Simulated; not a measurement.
# Dielectric response of BaF2 (111) films

Aim: the electronic and static ε of fluorite BaF2 (111) from films of several thicknesses in a field.

Program: an electronic-structure code. Level of theory: plane-wave DFT, PBEsol, built-in PAW, in the first sound run; inputs show where later runs differ. Results are calculated unless marked as measured.

## 1. The structure

The cell holds 6 atoms: 4 F and 2 Ba. Its edges and angles: a = 4.384 Å, b = 4.384 Å, c = 23.369 Å, α = 90.0°, β = 90.0°, γ = 120.0°. It derives from BaF2 (fluorite BaF2). Vacuum lies along c.

## 2. Relaxing the slab, 6 atoms, units 2

The structure is relaxed first, because levels and dipoles at a surface follow the positions of the outer atoms.

The input, input.yaml:

```yaml
crystal:
  lattice:
    - [4.38406204, 0.0, 0.0]
    - [-2.19203102, 3.7967091, 0.0]
    - [0.0, 0.0, 23.3693575035]
  atoms:
    - { symbol: F, position: [0.66666667, 0.33333333, 0.3851197021] }
    - { symbol: Ba, position: [0.33333333, 0.66666667, 0.4234131347] }
    - { symbol: F, position: [0.0, 0.0, 0.4617065674] }
    - { symbol: F, position: [0.33333333, 0.66666667, 0.5382934326] }
    - { symbol: Ba, position: [0.0, 0.0, 0.5765868653] }
    - { symbol: F, position: [0.66666667, 0.33333333, 0.6148802979] }
kpoints:
  mp_grid: { grid: [6, 6, 1] }
hamiltonian:
  xc: pbesol
scf:
  occupations: { method: fixed }
  convergence: { dr2_threshold: 1.0e-09 }
efield:
  axis: 3
  dipole_correction: true
  ramp_position: 0.97
  ramp_width: 0.06
relax:
  f_tol: 0.003
  max_steps: 100
output:
  eigenvalues: true
  write_potential: true
  write_density: true
  volumetric_format: npy
```

On the command line:

```
$ dft run input.yaml --threads 4 --pin off --max-ram 6144MiB --backend cpu --events-out ev --progress --plain --runs-dir out
```

Numbers of over 12 decimals in the logs are rounded to 6 here.

The program printed:

```text
Engine: dft, aarch64-unknown-linux-gnu
Pseudopotentials: kind: paw
Pseudopotential: F, paw, valence charge 7, recommended cutoff 420 eV (normal), F.paw
Pseudopotential: Ba, paw, valence charge 10, recommended cutoff 420 eV (normal), Ba.paw
Functional definition: PBEsol
  exchange = pbesol_x
  correlation = pbesol_c
Crystal: 6 atoms, lattice volume = 388.983 Å³
Basis set: ecut = 420 eV, 7693 PW (Γ), exchange–correlation on 60×60×320 points (8 copies of the dense FFT grid, shifted against one another)
Bands: 30, of which v1, the nominal top of the filled ones, is band 24 counted from 1 (23 counted from 0)
Symmetry: 6 space group operations
k-points: 7 of 36 (time reversal used)
Non-local potential: F, projectors of the file, l = 0: 2, l = 1: 2, l = 2: 1
Non-local potential: Ba, projectors of the file, l = 0: 3, l = 1: 2, l = 2: 2, l = 3: 2
PAW form: soft (Blöchl's): semilocal exchange-correlation on the pseudo side does not see the compensation charge
PAW frozen core: F, regenerated for the run's functional, and the local potential with it (the file was generated under x = pbe(κ = 0.804, μ = 0.219515), c = pbe(β = 0.066725))
PAW frozen core: Ba, regenerated for the run's functional, and the local potential with it (the file was generated under x = pbe(κ = 0.804, μ = 0.219515), c = pbe(β = 0.066725))
PAW one-centre angular grid: F, 110 points (default); XC on 64 Gauss nodes
PAW one-centre angular grid: Ba, 194 points (default); XC on 64 Gauss nodes
Initial density: superposition of atomic densities (neutral atoms: chi_scale 0, normalization atom), corrected by the library's trained network
Initial wavefunctions: pseudopotential atomic-orbital guess
Functional: x = pbesol(κ = 0.804, μ = 0.123457), c = pbesol(β = 0.046)
SCF iter   1: F=—  HF=-14938.543651 eV  |F-HF|=—  |Δ(HF+E_count)|=         —  Δρ=6.14e-3  dr2=9.26e-2  ethr=1.77e-3  p=0.000 e·Å  D=2.46e-14 V/Å  ΔV_dip=-0.00 eV  dr2_dipole=6.56e-11  V_vac-E_F(+/−)=7.36/7.36 eV  ⟨swp⟩=5.9  Hψ=1019  notcnv=0  defer=21
efield: sawtooth ramp at fractional position 0.9700 (set: `efield.ramp_position`, or a place that a band, a saddle search or an elastic batch's reference lends), width 0.0600; the density the first Hamiltonian is built on has a dipole p = 0.000 e·Å; the dipole correction subtracts the counter field D = 2.46e-14 V/Å, which shifts the + side's vacuum level by -0.00 eV against the − side's; the planar-averaged density in the ramp window peaks in size at 3.8e-6 e/Å³
preconditioner: auto → Resta (q_TF=auto, 1.925 Å⁻¹)  ε∞=1.8  [insulator: Δε(μ)=6.098 eV  Ē_g=14.055 eV  n_scr=56 (ndim 8)  ℏωp=12.5 eV  f_vac=0.677  ε∞_Penn≈1.8  vacuum switching on, ρ_ref=1.4e-2 e/Å³]
SCF iter   2: F=—  HF=-14938.524221 eV  |F-HF|=—  |Δ(HF+E_count)|=   1.94e-2  Δρ=2.63e-3  dr2=1.55e-2  ethr=1.93e-4  p=-0.000 e·Å  D=-1.74e-6 V/Å  ΔV_dip=0.00 eV  dr2_dipole=8.59e-11  V_vac-E_F(+/−)=7.64/7.64 eV  ⟨swp⟩=2.4  Hψ=441  notcnv=0  defer=27
density mixer auto → msr1: gapped (density of states about μ 0.00 of a free-electron gas's, 56 screened modes)
SCF iter   3: F=—  HF=-14938.520199 eV  |F-HF|=—  |Δ(HF+E_count)|=   4.02e-3  Δρ=2.94e-4  dr2=2.05e-4  ethr=3.23e-5  p=-0.000 e·Å  D=-1.98e-7 V/Å  ΔV_dip=0.00 eV  dr2_dipole=1.58e-11  V_vac-E_F(+/−)=7.56/7.56 eV  ⟨swp⟩=2.4  Hψ=363  notcnv=0  defer=28
SCF iter   4: F=—  HF=-14938.520663 eV  |F-HF|=—  |Δ(HF+E_count)|=   4.64e-4  Δρ=1.47e-4  dr2=4.90e-5  ethr=4.28e-7  p=0.000 e·Å  D=1.95e-6 V/Å  ΔV_dip=-0.00 eV  dr2_dipole=7.21e-11  V_vac-E_F(+/−)=7.56/7.56 eV  ⟨swp⟩=2.9  Hψ=368  notcnv=0  defer=27
SCF iter   5: F=—  HF=-14938.520658 eV  |F-HF|=—  |Δ(HF+E_count)|=   5.75e-6  Δρ=5.39e-5  dr2=5.94e-6  ethr=1.02e-7  p=0.000 e·Å  D=2.16e-7 V/Å  ΔV_dip=-0.00 eV  dr2_dipole=5.10e-12  V_vac-E_F(+/−)=7.55/7.55 eV  ⟨swp⟩=2.3  Hψ=356  notcnv=0  defer=27
SCF iter   6: F=—  HF=-14938.520654 eV  |F-HF|=—  |Δ(HF+E_count)|=   3.60e-6  Δρ=9.63e-6  dr2=2.64e-7  ethr=1.24e-8  p=-0.000 e·Å  D=-7.03e-7 V/Å  ΔV_dip=0.00 eV  dr2_dipole=2.31e-12  V_vac-E_F(+/−)=7.55/7.55 eV  ⟨swp⟩=2.0  Hψ=356  notcnv=0  defer=26
SCF iter   7: F=—  HF=-14938.520787 eV  |F-HF|=—  |Δ(HF+E_count)|=   1.33e-4  Δρ=1.25e-6  dr2=6.46e-9  ethr=5.50e-10  p=0.000 e·Å  D=2.04e-7 V/Å  ΔV_dip=-0.00 eV  dr2_dipole=6.67e-13  V_vac-E_F(+/−)=7.55/7.55 eV  ⟨swp⟩=2.0  Hψ=359  notcnv=0  defer=24
iter 8 did not close the SCF: its close was put off until two iterations running show no level that it waits for move by more than its bar (scf_convergence_deferred on its scf_iter line)
SCF iter   8: F=-14938.520787 eV  HF=-14938.520787 eV  |F-HF|=9.66e-10  |Δ(HF+E_count)|=   4.87e-8  Δρ=2.81e-7  dr2=3.17e-10  ethr=2.08e-12  p=-0.000 e·Å  D=-1.16e-7 V/Å  ΔV_dip=0.00 eV  dr2_dipole=6.64e-14  V_vac-E_F(+/−)=7.55/7.55 eV  ⟨swp⟩=24.1  Hψ=2171  notcnv=0
iter 9 did not close the SCF: its close was put off until two iterations running show no level that it waits for move by more than its bar (scf_convergence_deferred on its scf_iter line)
SCF iter   9: F=-14938.520787 eV  HF=-14938.520787 eV  |F-HF|=3.27e-11  |Δ(HF+E_count)|=   1.04e-9  Δρ=1.63e-7  dr2=6.76e-11  ethr=1.00e-12  p=-0.000 e·Å  D=-1.78e-8 V/Å  ΔV_dip=0.00 eV  dr2_dipole=2.40e-14  V_vac-E_F(+/−)=7.55/7.55 eV  ⟨swp⟩=6.3  Hψ=1220  notcnv=0
SCF iter  10: F=-14938.520787 eV  HF=-14938.520787 eV  |F-HF|=3.09e-11  |Δ(HF+E_count)|=  5.46e-12  Δρ=1.03e-7  dr2=2.76e-11  ethr=1.00e-12  p=0.000 e·Å  D=3.20e-8 V/Å  ΔV_dip=-0.00 eV  dr2_dipole=2.85e-14  V_vac-E_F(+/−)=7.55/7.55 eV  ⟨swp⟩=5.6  Hψ=1095  notcnv=0
SCF 1 converged in 10 iterations: F = -14938.520787 eV  dr2 = 2.76e-11
  greatest PAW one-centre occupation: 0.955 electrons in one spin orbital (limit 2), on the Ba atom at site 1 (counted from 0), in its partial waves of l = 0
relax step   1: F+E_penalty+E_count = -14938.52078670 eV  Δ(F+E_penalty+E_count) = +0.000e0 eV  max|allowed force component| = 3.022e-1 eV/Å  Δτ_max = 0.0000 Å  (10 SCF iters, accepted)
Initial density: handed on by an earlier stage of this run
Initial wavefunctions: those handed on with the density
iter 1 solved again at ethr=6.61e-4 eV; its pass at ethr=3.10e-3 eV (dr2=3.17e-1 eV) is discarded
SCF iter   1: F=—  HF=-14938.676141 eV  |F-HF|=—  |Δ(HF+E_count)|=         —  Δρ=5.40e-3  dr2=3.19e-1  ethr=6.61e-4  p=0.000 e·Å  D=3.20e-8 V/Å  ΔV_dip=-0.00 eV  dr2_dipole=4.11e-13  V_vac-E_F(+/−)=7.68/7.68 eV  ⟨swp⟩=1.1  Hψ=910  notcnv=0  defer=12
[...]
SCF iter   8: F=—  HF=-14938.582248 eV  |F-HF|=—  |Δ(HF+E_count)|=   2.75e-8  Δρ=1.22e-6  dr2=5.02e-9  ethr=1.78e-10  p=-0.000 e·Å  D=-1.41e-7 V/Å  ΔV_dip=0.00 eV  dr2_dipole=2.62e-15  V_vac-E_F(+/−)=7.14/7.14 eV  ⟨swp⟩=2.0  Hψ=285  notcnv=0  defer=26  κ⁻¹=1.9e-6(r=7)
SCF iter   9: F=-14938.582248 eV  HF=-14938.582248 eV  |F-HF|=3.60e-10  |Δ(HF+E_count)|=   6.16e-9  Δρ=4.65e-7  dr2=6.35e-10  ethr=2.08e-12  p=-0.000 e·Å  D=-1.20e-7 V/Å  ΔV_dip=0.00 eV  dr2_dipole=5.49e-14  V_vac-E_F(+/−)=7.14/7.14 eV  ⟨swp⟩=16.9  Hψ=1651  notcnv=0
SCF 3 converged in 9 iterations: F = -14938.582248 eV  dr2 = 6.35e-10
relax step   3: F+E_penalty+E_count = -14938.58224820 eV  Δ(F+E_penalty+E_count) = -3.018e-2 eV  max|allowed force component| = 5.597e-2 eV/Å  Δτ_max = 0.0697 Å  (9 SCF iters, accepted)
[...]
relax step   4: F+E_penalty+E_count = -14938.58469523 eV  Δ(F+E_penalty+E_count) = -2.447e-3 eV  max|allowed force component| = 1.616e-2 eV/Å  Δτ_max = 0.0286 Å  (8 SCF iters, accepted)
[...]
relax step   5: F+E_penalty+E_count = -14938.58478104 eV  Δ(F+E_penalty+E_count) = -8.582e-5 eV  max|allowed force component| = 3.118e-3 eV/Å  Δτ_max = 0.0037 Å  (6 SCF iters, accepted)
SCF iter   1: F=—  HF=-14938.584655 eV  |F-HF|=—  |Δ(HF+E_count)|=         —  Δρ=2.01e-5  dr2=2.89e-6  ethr=5.08e-8  p=-0.000 e·Å  D=-1.09e-7 V/Å  ΔV_dip=0.00 eV  dr2_dipole=1.10e-13  V_vac-E_F(+/−)=7.18/7.18 eV  ⟨swp⟩=2.0  Hψ=484  notcnv=0  defer=15
efield: sawtooth ramp at fractional position 0.9700 (set: `efield.ramp_position`, or a place that a band, a saddle search or an elastic batch's reference lends), width 0.0600; the density the first Hamiltonian is built on has a dipole p = -0.000 e·Å; the dipole correction subtracts the counter field D = -1.09e-7 V/Å, which shifts the + side's vacuum level by +0.00 eV against the − side's; the planar-averaged density in the ramp window peaks in size at 7.3e-8 e/Å³
preconditioner: auto → Resta (q_TF=auto, 1.925 Å⁻¹)  ε∞=1.7  [insulator: Δε(μ)=6.167 eV  Ē_g=15.506 eV  n_scr=56 (ndim 8)  ℏωp=13.0 eV  f_vac=0.685  ε∞_Penn≈1.7  vacuum switching on, ρ_ref=1.7e-2 e/Å³]
SCF iter   2: F=—  HF=-14938.584784 eV  |F-HF|=—  |Δ(HF+E_count)|=   1.29e-4  Δρ=8.94e-6  dr2=4.73e-7  ethr=6.01e-9  p=-0.000 e·Å  D=-5.64e-9 V/Å  ΔV_dip=0.00 eV  dr2_dipole=5.38e-15  V_vac-E_F(+/−)=7.18/7.18 eV  ⟨swp⟩=2.0  Hψ=305  notcnv=0  defer=3  κ⁻¹=1.0e0(r=1)
density mixer auto → broyden: gapped, where msr1 would fit the directions that read negative (density of states about μ 0.00 of a free-electron gas's, 56 screened modes)
SCF iter   3: F=—  HF=-14938.584783 eV  |F-HF|=—  |Δ(HF+E_count)|=   1.36e-7  Δρ=3.14e-6  dr2=2.17e-8  ethr=9.85e-10  p=0.000 e·Å  D=2.95e-8 V/Å  ΔV_dip=-0.00 eV  dr2_dipole=1.10e-14  V_vac-E_F(+/−)=7.18/7.18 eV  ⟨swp⟩=2.9  Hψ=341  notcnv=0  defer=3  κ⁻¹=5.6e-2(r=2)
SCF iter   4: F=—  HF=-14938.584783 eV  |F-HF|=—  |Δ(HF+E_count)|=  4.17e-10  Δρ=1.39e-6  dr2=4.14e-9  ethr=4.53e-11  p=-0.000 e·Å  D=-3.06e-9 V/Å  ΔV_dip=0.00 eV  dr2_dipole=8.08e-14  V_vac-E_F(+/−)=7.18/7.18 eV  ⟨swp⟩=2.0  Hψ=346  notcnv=0  defer=3  κ⁻¹=1.1e-2(r=3)
iter 5 did not close the SCF: its close was put off until two iterations running show no level that it waits for move by more than its bar (scf_convergence_deferred on its scf_iter line)
SCF iter   5: F=-14938.584783 eV  HF=-14938.584783 eV  |F-HF|=1.86e-10  |Δ(HF+E_count)|=  3.06e-10  Δρ=4.08e-7  dr2=3.47e-10  ethr=2.08e-12  p=0.000 e·Å  D=7.94e-8 V/Å  ΔV_dip=-0.00 eV  dr2_dipole=1.93e-15  V_vac-E_F(+/−)=7.18/7.18 eV  ⟨swp⟩=9.7  Hψ=1324  notcnv=0  κ⁻¹=6.1e-4(r=4)
iter 6 did not close the SCF: its close was put off until two iterations running show no level that it waits for move by more than its bar (scf_convergence_deferred on its scf_iter line)
SCF iter   6: F=-14938.584783 eV  HF=-14938.584783 eV  |F-HF|=1.27e-11  |Δ(HF+E_count)|=  1.98e-10  Δρ=9.82e-8  dr2=1.46e-11  ethr=1.00e-12  p=0.000 e·Å  D=1.09e-7 V/Å  ΔV_dip=-0.00 eV  dr2_dipole=4.83e-16  V_vac-E_F(+/−)=7.18/7.18 eV  ⟨swp⟩=4.7  Hψ=1167  notcnv=0  κ⁻¹=1.2e-5(r=5)
SCF iter   7: F=-14938.584783 eV  HF=-14938.584783 eV  |F-HF|=3.64e-12  |Δ(HF+E_count)|=  2.00e-11  Δρ=4.11e-8  dr2=2.34e-12  ethr=1.00e-12  p=0.000 e·Å  D=1.01e-7 V/Å  ΔV_dip=-0.00 eV  dr2_dipole=3.82e-18  V_vac-E_F(+/−)=7.18/7.18 eV  ⟨swp⟩=5.7  Hψ=1021  notcnv=0
SCF 6 converged in 7 iterations: F = -14938.584783 eV  dr2 = 2.34e-12
relax step   6: F+E_penalty+E_count = -14938.58478345 eV  Δ(F+E_penalty+E_count) = -2.409e-6 eV  max|allowed force component| = 2.886e-4 eV/Å  Δτ_max = 0.0007 Å  (7 SCF iters, accepted)
WARN: The output density's exchange-correlation potential varies sharply where the density is thin. Do not read a vacuum level from v_tot or v_xc, or from such a field of the output density. On a cell that repeats whose density bears no net charge and no dipole along the vacuum's axis use v_es (v_loc + v_h of the components); under efield.dipole_correction with no amplitude use v_es + v_field, which holds any externa [...]
SCF converged after 7 iterations
Stability not checked: this state was not tested for a lower state beside it, because the mixer in use, unlike msr1, does not test its closes by its own steps (another_mixer; see scf.mixing.algorithm and scf.lower_state_search)
Free energy (F): -14938.584783 eV
Harris-Foulkes:  -14938.584783 eV  (|F-HF|=3.64e-12)
Internal energy: -14938.584783 eV  (E = F + TS)
E sigma→0 (E₀):  -14938.584783 eV
Fermi energy:    -4.000931 eV
Dipole field:    D = 0.000000 V/Å  (p = 0.000000 e·Å, saw-weighted, corrected)
Work function:   Φ+ = 7.1792 eV   Φ− = 7.1793 eV
Levels:          The Fermi level and band energies are counted from a zero that moves with the ramp; work functions are not
--- Per-component energies (eV) ---
  E_band       = -549.337209
  E_kinetic    = 1163.210238
  E_local      = -28651.287559  (includes V_loc(G=0)·N_el)
  E_nonlocal   = 411.129674
  E_hartree    = 13772.064328
  E_xc         = -651.058781
  E_vxc        = -680.276742  (∫ρ·V_xc dr)
  E_paw        = -11054.724336  (= ΣΔE_a)
  E_vpaw       = -336.249491  (= ΣTr[D̂ρ^β])
  E_aug_tail   = 0.008063  (compensation charges beyond the density's cutoff)
  E_efield     = 0.000000  (sawtooth field / dipole correction)
  E_vefield    = -0.000000  (∫n·V_field dr)
  E_ewald      = 10071.600953
  E_core_change = 0.472637  (= ΣΔE_core)
  E_smearing   = -0.000000  (= −TS)
  E_closure    = 0.000000  (closes the sum)
  Σ components = -14938.584783   (vs F -14938.584783, Δ=0.00e0)
--- Forces (eV/Å), atoms counted from 1 ---
  atom   1  F      0.00000000     0.00000000     0.00011725
  atom   2  Ba    -0.00000000    -0.00000000    -0.00008514
  atom   3  F     -0.00000000    -0.00000000     0.00028859
  atom   4  F      0.00000000     0.00000000    -0.00028614
  atom   5  Ba     0.00000000     0.00000000     0.00008247
  atom   6  F     -0.00000000    -0.00000000    -0.00011702
  max |Σ_I F_I| component: 3.97e-9 eV/Å
--- Band table (eV; the first three rows and the last of 7) ---
  k-point 0: bands = [... 20 lower, -4.0826, -4.0826, -4.0775, -4.0775, 2.1665, 2.5030, 3.2635, 3.9496, ... 2 higher]
  k-point 1: bands = [... 20 lower, -4.1529, -4.1084, -4.0427, -4.0170, 2.5219, 2.7635, 3.5725, 4.0475, ... 2 higher]
  k-point 2: bands = [... 20 lower, -4.1995, -4.1201, -4.0795, -4.0411, 3.2979, 3.3701, 3.7342, 4.4058, ... 2 higher]
  k-point 6: bands = [... 20 lower, -4.2148, -4.1402, -4.0946, -4.0946, 3.7123, 3.9289, 3.9289, 4.5869, ... 2 higher]
--- Relaxed structure (6 steps of the walk, 6 accepted, 0 SCFs on fresh bases) ---
  F+E_penalty+E_count = -14938.58478345 eV   max|allowed force component| = 2.886e-4 eV/Å
  atoms:
    - { symbol: F, position: [0.666667, 0.333333, 0.393002] }
    - { symbol: Ba, position: [0.333333, 0.666667, 0.425792] }
    - { symbol: F, position: [0, 0, 0.464316] }
    - { symbol: F, position: [0.333333, 0.666667, 0.535684] }
    - { symbol: Ba, position: [0, 0, 0.574208] }
    - { symbol: F, position: [0.666667, 0.333333, 0.606998] }
```

Elapsed: 13 s, on 4 threads of Arm Neoverse V2, shared host; peak memory 0.73 GiB; 48 s of CPU time.

Step by step:

```csv
step,energy less that of the first step (eV),largest force component (eV/Å)
1,0.0000,0.3022
2,-0.0313,0.5422
3,-0.0615,0.0560
4,-0.0639,0.0162
5,-0.0640,0.0031
6,-0.0640,0.0003
```

Forces are held to the 6 operations that the run works with; a distortion that breaks them can't arise in this run.

The atoms that moved most (Å):

```csv
atom,dx,dy,dz,length
F1,0.000,0.000,0.184,0.184
F6,0.000,0.000,-0.184,0.184
F4,0.000,0.000,-0.061,0.061
F3,0.000,0.000,0.061,0.061
Ba2,0.000,0.000,0.056,0.056
Ba5,0.000,0.000,-0.056,0.056
```

The relaxed structure:

```xyz
6
Lattice="4.3841 0.0000 0.0000 -2.1920 3.7967 0.0000 0.0000 0.0000 23.3694" Properties=species:S:1:pos:R:3
F     2.1920    1.2656    9.1842
Ba    0.0000    2.5311    9.9505
F     0.0000    0.0000   10.8508
F     0.0000    2.5311   12.5186
Ba    0.0000    0.0000   13.4189
F     2.1920    1.2656   14.1851
```

Numbers from this step:

- gap on the k-mesh: 6.167 eV
- dipole along the normal: 2.14e-7 e·Å
- ionisation energy, upper face: 7.179 eV
- electron affinity, upper face: 1.012 eV

Running mean over 3.58 Å of the planar mean; the ramp of the sawtooth is left out. Electron's electrostatic potential energy less the highest filled level against z:

```csv
z (Å),electron's electrostatic potential energy less the highest filled level (eV)
3.0,7.18
3.5,7.18
4.0,7.18
4.5,7.18
5.0,7.18
5.5,7.18
6.0,7.17
6.5,7.13
7.0,6.86
7.5,5.84
8.0,4.33
8.5,2.91
9.0,1.57
9.5,0.783
10.0,0.633
10.5,0.446
11.0,0.259
11.5,0.339
12.0,0.307
12.5,0.284
13.0,0.517
13.5,0.647
14.0,0.918
14.5,1.89
15.0,3.28
15.5,4.73
16.0,6.18
16.5,6.99
17.0,7.15
17.5,7.17
18.0,7.18
18.5,7.18
19.0,7.18
19.5,7.18
20.0,7.18
```

The relaxation took 6 steps and lowered the energy by 0.064 eV; the largest force on the free atoms ends at 2.9e-4 eV/Å.

The gap is 6.17 eV, with the valence edge 7.18 eV and the conduction edge 1.01 eV under the upper vacuum level.

## 3. Single point, 6 atoms, units 2, field 0.1 V/Å

A sawtooth potential applies the field, turning back in the middle of the vacuum. With the dipole correction the typed value is the field outside the slab. The induced dipole is small, so the SCF threshold is tight.

The input, input.yaml:

```yaml
crystal:
  lattice:
    - [4.3840620409, 0.0, 0.0]
    - [-2.1920310205, 3.7967090992, 0.0]
    - [0.0, 0.0, 23.3693575035]
  atoms:
    - { symbol: F, position: [0.6666666667, 0.3333333333, 0.3930022116] }
    - { symbol: Ba, position: [0.3333333333, 0.6666666667, 0.4257920226] }
    - { symbol: F, position: [0.0, 0.0, 0.4643155836] }
    - { symbol: F, position: [0.3333333333, 0.6666666667, 0.5356844072] }
    - { symbol: Ba, position: [0.0, 0.0, 0.5742079831] }
    - { symbol: F, position: [0.6666666667, 0.3333333333, 0.6069977919] }
kpoints:
  mp_grid: { grid: [6, 6, 1] }
hamiltonian:
  xc: pbesol
scf:
  occupations: { method: fixed }
  convergence: { dr2_threshold: 1.0e-10 }
efield:
  axis: 3
  dipole_correction: true
  ramp_position: 0.97
  ramp_width: 0.06
  amplitude: 0.1
output:
  write_potential: true
  write_density: true
  volumetric_format: npy
```

The program printed:

```text
[...]
Crystal: 6 atoms, lattice volume = 388.983 Å³
Basis set: ecut = 420 eV, 7693 PW (Γ)
Bands: 30, of which v1, the nominal top of the filled ones, is band 24 counted from 1 (23 counted from 0)
Symmetry: 6 space group operations
k-points: 7 of 36 (time reversal used)
[...]
SCF iter   1: F=—  HF=-14942.490068 eV  |F-HF|=—  |Δ(HF+E_count)|=         —  Δρ=5.16e-2  dr2=1.24e1  ethr=3.10e-3  p=0.069 e·Å  D=3.19e-2 V/Å  ΔV_dip=-0.75 eV  dr2_dipole=9.34e-4  V_vac-E_F(+/−)=14.28/12.90 eV  ⟨swp⟩=6.0  Hψ=922  notcnv=0  defer=24
[...]
SCF iter  12: F=-14938.586964 eV  HF=-14938.586964 eV  |F-HF|=1.02e-10  |Δ(HF+E_count)|=  5.62e-10  Δρ=1.48e-7  dr2=4.04e-11  ethr=1.00e-12  p=0.039 e·Å  D=1.79e-2 V/Å  ΔV_dip=-0.42 eV  dr2_dipole=1.05e-16  V_vac-E_F(+/−)=7.96/6.25 eV  ⟨swp⟩=18.4  Hψ=1215  notcnv=0
SCF 1 converged in 12 iterations: F = -14938.586964 eV  dr2 = 4.04e-11
[...]
SCF converged after 12 iterations
[...]
Free energy (F): -14938.586964 eV
[...]
Internal energy: -14938.586964 eV  (E = F + TS)
E sigma→0 (E₀):  -14938.586964 eV
Fermi energy:    -3.951502 eV
Dipole field:    D = 0.017917 V/Å  (p = 0.038515 e·Å, saw-weighted, corrected)
Work function:   not extracted (applied field tilts the vacuum); planar V_es + V_field profile in the machine report
[...]
--- Band table (eV; the first three rows and the last of 7) ---
  k-point 0: bands = [... 20 lower, -4.1556, -4.1556, -4.0041, -4.0041, 2.0349, 2.5786, 2.9643, 3.9434, ... 2 higher]
  k-point 1: bands = [... 20 lower, -4.1923, -4.1318, -4.0026, -3.9749, 2.3577, 2.8829, 3.2545, 4.0292, ... 2 higher]
  k-point 2: bands = [... 20 lower, -4.2406, -4.1392, -4.0369, -3.9904, 3.1082, 3.5102, 3.7382, 4.0859, ... 2 higher]
  k-point 6: bands = [... 20 lower, -4.2536, -4.1112, -4.0787, -4.0139, 3.7101, 3.8097, 4.0374, 4.4446, ... 2 higher]
```

Elapsed: 2.8 s, on 4 threads; peak memory 0.65 GiB; 10 s of CPU time.

In the SCF lines HF is the Harris–Foulkes energy and dr2 the Hartree energy of the density residual, in eV; the loop may stop once dr2 is under the threshold and the program's other checks hold. Hψ counts applications of the Hamiltonian.

Numbers from this step:

```yaml
gap_on_the_k_mesh: 5.986 eV
dipole_along_the_normal: 0.03852 e·Å
```

The dipole is 0.0385 e·Å, and the gap on the mesh 5.986 eV.

(Part 1 of 4 ends here.)

[Logs are printed without paths, hosts, clocks, repeated set-up lines and the standing remarks that a program may print on its own settings, such as how far it seeks lower states.]

[Hosts, paths, dates, database ids (printed as entryN), source tags and the programs' standing remarks are cut or masked in the printed files.]

[Maps of the electrostatic potential energy from the program leave out the sawtooth potential of an applied field or a dipole correction, so their vacuum need not be flat; planar profiles and work functions include it.]
